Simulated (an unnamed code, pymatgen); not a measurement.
# An unknown phase: cell and symmetry from its lines

Radiation: X-rays of λ = 0.6199 Å. One phase. It contains Cd, S and C.

The pattern is calculated, not measured: kinematic powder X-ray diffraction, neutral independent atoms without anomalous dispersion, Lorentz-polarisation factor of an unpolarised beam without monochromator (pymatgen; no thermal factor). In this Laue class inequivalent planes fall at the same angle; a line is named by one strong member, which may differ between radiations. Listed are the 25 strongest lines between 1° and 35°.

```csv
2θ (°),d (Å),I
8.342,4.2612,100.0
9.511,3.7386,32.7
13.196,2.6974,14.7
13.731,2.5929,13.3
15.399,2.3134,21.5
15.842,2.2492,17.3
15.861,2.2464,39.6
16.730,2.1306,44.2
19.089,1.8693,29.8
20.153,1.7716,10.0
21.022,1.6990,8.0
21.210,1.6842,17.2
21.706,1.6461,7.2
23.590,1.5163,5.6
24.914,1.4369,10.6
25.208,1.4204,10.2
26.572,1.3487,10.6
27.629,1.2980,7.6
27.664,1.2964,9.4
28.162,1.2740,7.2
28.943,1.2403,6.6
31.086,1.1567,6.5
32.037,1.1232,11.8
32.504,1.1075,5.6
33.830,1.0653,4.9
```

Find the lattice, the cell and the symmetry.

The lines index on hexagonal axes, where 1/d² = 4(h² + hk + k²)/(3a²) + l²/c². Least squares over the listed lines gives 4/(3a²) = 0.049581 and 1/c² = 0.005491 Å⁻².

```
2θ (°)  1/d² obs     hkl  1/d² calc
 8.342   0.05507     101    0.05507
 9.511   0.07154     012    0.07154
13.196   0.13743     104    0.13744
13.731   0.14874     110    0.14874
15.399   0.18684     015    0.18685
15.842   0.19768     006    0.19767
15.861   0.19815     113    0.19816
16.730   0.22030     202    0.22029
19.089   0.28619     024    0.28618
20.153   0.31865     107    0.31863
21.022   0.34640     116    0.34642
21.210   0.35256     211    0.35256
21.706   0.36904     122    0.36903
23.590   0.43493     214    0.43492
24.914   0.48433     125    0.48434
25.208   0.49565     303    0.49565
26.572   0.54975     208    0.54974
27.629   0.59349     119    0.59350
27.664   0.59496     220    0.59498
28.162   0.61614     217    0.61612
28.943   0.65005     131    0.65005
31.086   0.74741  0 2 10    0.74741
32.037   0.79263     226    0.79265
32.504   0.81528     042    0.81527
33.830   0.88117     404    0.88116
```

Cell: a = 5.1857 Å, c = 13.4952 Å; volume 314.3 Å³.

All indices obey -h+k+l=3n, so the lattice is rhombohedrally centred (R). The space group sets no further condition on zones or rows. Absences alone leave R3, R-3, R32, R3m and R-3m; intensities must choose among them.

The lines alone don't give the cell's content. In the model, 3 formula units of CdCS3 fill the cell, 21.0 Å³ a site, density 3.50 g/cm³.

The structure behind the pattern is CdCS₃ in R-3m (no. 166):

```
site  atom    x    y    z
  3a    Cd    0    0    0
  9d     S  1/6  1/3  5/6
  3b     C  2/3  1/3  5/6
```

The structure is made up (other elements in a known structure type) and was relaxed with DFT (PBE) in that symmetry; it need not be stable.

Wall times of the underlying runs (CdCS3), all on 4 threads of Intel Xeon at 2.60GHz (Ice Lake), shared host:

| program | run | level | atoms | k-mesh | cutoff | wall time |
| --- | --- | --- | --- | --- | --- | --- |
| pymatgen | X-ray powder pattern | – | – | – | – | 1.3 s |
| unnamed code | cell relaxation | PBE | 5 | 6×6×6 | 420 eV | 14 s |

[Logs are printed without paths, hosts, clocks, repeated set-up lines and the standing remarks that a program may print on its own settings, such as how far it seeks lower states.]

[A formula made up here can match a known compound.]
